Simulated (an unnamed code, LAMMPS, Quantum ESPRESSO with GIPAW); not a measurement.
# Si4Al4Sr2O16: predicting 17O, 29Si and 27Al parameters site by site

The model is an aluminosilicate glass of 26 atoms, Si4Al4Sr2O16, relaxed by DFT.

```
atom      surroundings                                                   further  mean bond (Å)  bridge angle (°)
 Si1                Q4                                           next 3 Al, 1 Si          1.638               147
 Si2                Q4                                           next 2 Al, 2 Si          1.637               148
 Si3                Q4                           next 2 Al, 1 Si (a shared edge)          1.643               110
 Si4                Q4                                           next 2 Al, 2 Si          1.634               131
 Al5             Al[4]                  next 3 Al, 2 Si (an anion bridges three)          1.775               127
 Al6             Al[4]                                           next 2 Al, 2 Si          1.768               143
 Al7             Al[4]                  next 2 Al, 3 Si (an anion bridges three)          1.792               134
 Al8             Al[5]  next 3 Al, 2 Si (an anion bridges three) (a shared edge)          1.890               112
 O11  bridging Al-O-Al                                                 near 1 Sr          1.761               142
 O12  bridging Si-O-Si                                                 near 1 Sr          1.641               172
 O13  bridging Si-O-Si                                                         -          1.630               139
 O14  bridging Al-O-Si                                                         -          1.700               132
 O15  bridging Al-O-Si                                                         -          1.689               158
 O16  bridging Si-O-Si                                                 near 1 Sr          1.667               135
 O17  bridging Al-O-Al                                                 near 2 Sr          1.774               131
 O18  bridging Al-O-Si                                                 near 1 Sr          1.718               121
 O19  bridging Al-O-Si                                                         -          1.694               123
 O20  bridging Al-O-Si                                                 near 1 Sr          1.699               128
 O21  bridging Al-O-Si                                                 near 1 Sr          1.712               127
 O22  bridging Al-O-Si                                                 near 1 Sr          1.732               118
 O23   O on 3 (AlAlAl)                                                 near 1 Sr          1.857                 -
 O24  bridging Al-O-Si                                                 near 2 Sr          1.790                91
 O25  bridging Al-O-Si                                                 near 1 Sr          1.811                89
 O26  bridging Al-O-Si                                                 near 1 Sr          1.695               165
```

Estimate the calculated NMR parameters of the sites listed (PBE; shieldings by GIPAW, field gradients by a separate PAW run).

Reference lines, from the same functional and files: 29Si: δ = (307.6 − σ) / 1.246, zero at TMS, fitted to 11 measured sites in Al2Si2O5(OH)4, Al2SiO5, BaSiO3, Li2Si2O5, LiAlSi2O6, Mg3Si4O10(OH)2, Na2Si2O5, SiO2 and SrLi2SiO4 and others, with a scatter of 1.4 ppm (standard error over the points kept); 27Al: δ = (560.1 − σ) / 0.902, zero at aqueous Al3+, fitted to 7 measured sites in Al2O3, Al2PO4(OH)3, Al2SiO5, AlOOH, AlPO4 and Na2Al2B2O7, with a scatter of 4.0 ppm (standard error over the points kept). Those crystals were relaxed in atoms and cell by the unnamed code on the PAW set used for this model (soft_1). The σ that goes into the lines is σ_iso plus the shape term of a spherical sample, 8.3 ppm here. The silicon line rests on four-coordinate oxides alone. Of the shifts, some of 27Al (fitted from 12.6 to 70.3 ppm) lie beyond the fitted range, where the error can exceed the scatter.

σ_iso holds no macroscopic shape term. C_Q is for 17O and 27Al.

```
atom  σ_iso (ppm)  span (ppm)  δ_iso (ppm)  C_Q (MHz)   η_Q
 Si1        418.6        67.1        -95.7          -     -
 Si2        425.0        84.4       -100.9          -     -
 Si3        398.1        39.8        -79.3          -     -
 Si4        411.4        85.4        -90.0          -     -
 Al5        482.0        20.4         77.3      -5.73  0.36
 Al6        490.7        52.7         67.7      -7.28  0.27
 Al7        499.5        45.9         57.9       8.14  0.58
 Al8        511.8       125.6         44.2     -14.44  0.27
 O11        169.3        38.0            -      -2.75  0.60
 O12        194.1        69.9            -      -6.40  0.28
 O13        189.3        57.9            -      -5.70  0.16
 O14        200.6        61.5            -      -4.16  0.48
 O15        205.5        66.0            -      -5.07  0.24
 O16        154.9        35.8            -      -4.99  0.60
 O17        170.4        42.0            -      -1.76  0.76
 O18        172.6        43.7            -      -4.10  0.60
 O19        187.6        39.7            -      -4.20  0.77
 O20        181.9        36.3            -      -3.82  0.82
 O21        179.9        44.4            -      -3.96  0.82
 O22        164.2        63.1            -      -3.45  0.97
 O23        194.1        29.1            -       3.02  0.20
 O24        152.5        37.0            -      -2.60  0.98
 O25        128.0       111.7            -       2.94  0.74
 O26        203.1        51.5            -      -4.97  0.04
```

Al-O-Si bridges have a mean P_Q of 4.2 MHz and Si-O-Si bridges 5.8 MHz, the drop that parts them in ¹⁷O MQMAS. Higher coordination shields Al: the mean shift drops by 23 ppm for each further neighbour, judged on single atoms in some classes. Over the 10 sites of class bridging Al-O-Si, σ_iso rises with the mean bridging angle, by 0.92 ppm for each degree (correlation +0.91). A cell this small, quenched at 20 K/ps, samples local units but gives no reliable shares of them. Strain and the lack of motion tend to raise the couplings of tetrahedral and modifier sites above measured ones. In tests on four oxide crystals this set-up gave field gradients 4 to 9 % above those of a second PAW code at oxygen, and 6 % below at Al in corundum. Semilocal functionals place the empty d states of Sr too low, which deshields neighbouring O and F too much. The k mesh (2×2×2, shifted) is coarse and was not converged for this cell.

Wall times in the study that this comes from, which may hold more runs than are used here (PBE, SrAl2Si2O8, 26 atoms, k-mesh 2×2×2), on shared hosts:

| program | run | cutoff | hardware | wall time |
| --- | --- | --- | --- | --- |
| unnamed code | SCF and fields at the nuclei | 420 eV | 4 threads of Arm Neoverse N1 | 14 s |

Each time is that of one step. Some steps read the files of earlier runs, which need not all be listed here.

[Logs are printed without paths, hosts, clocks, repeated set-up lines and the standing remarks that a program may print on its own settings, such as how far it seeks lower states.]

[Hosts, paths, dates, database ids (printed as entryN), source tags and the programs' standing remarks are cut or masked in the printed files.]

[Where a shifted k mesh is named, it is that of the shielding runs; field gradients and relaxations by the unnamed code can have run on the unshifted mesh.]

[This study's Quantum ESPRESSO runs used a patched development version (8.0dev).]
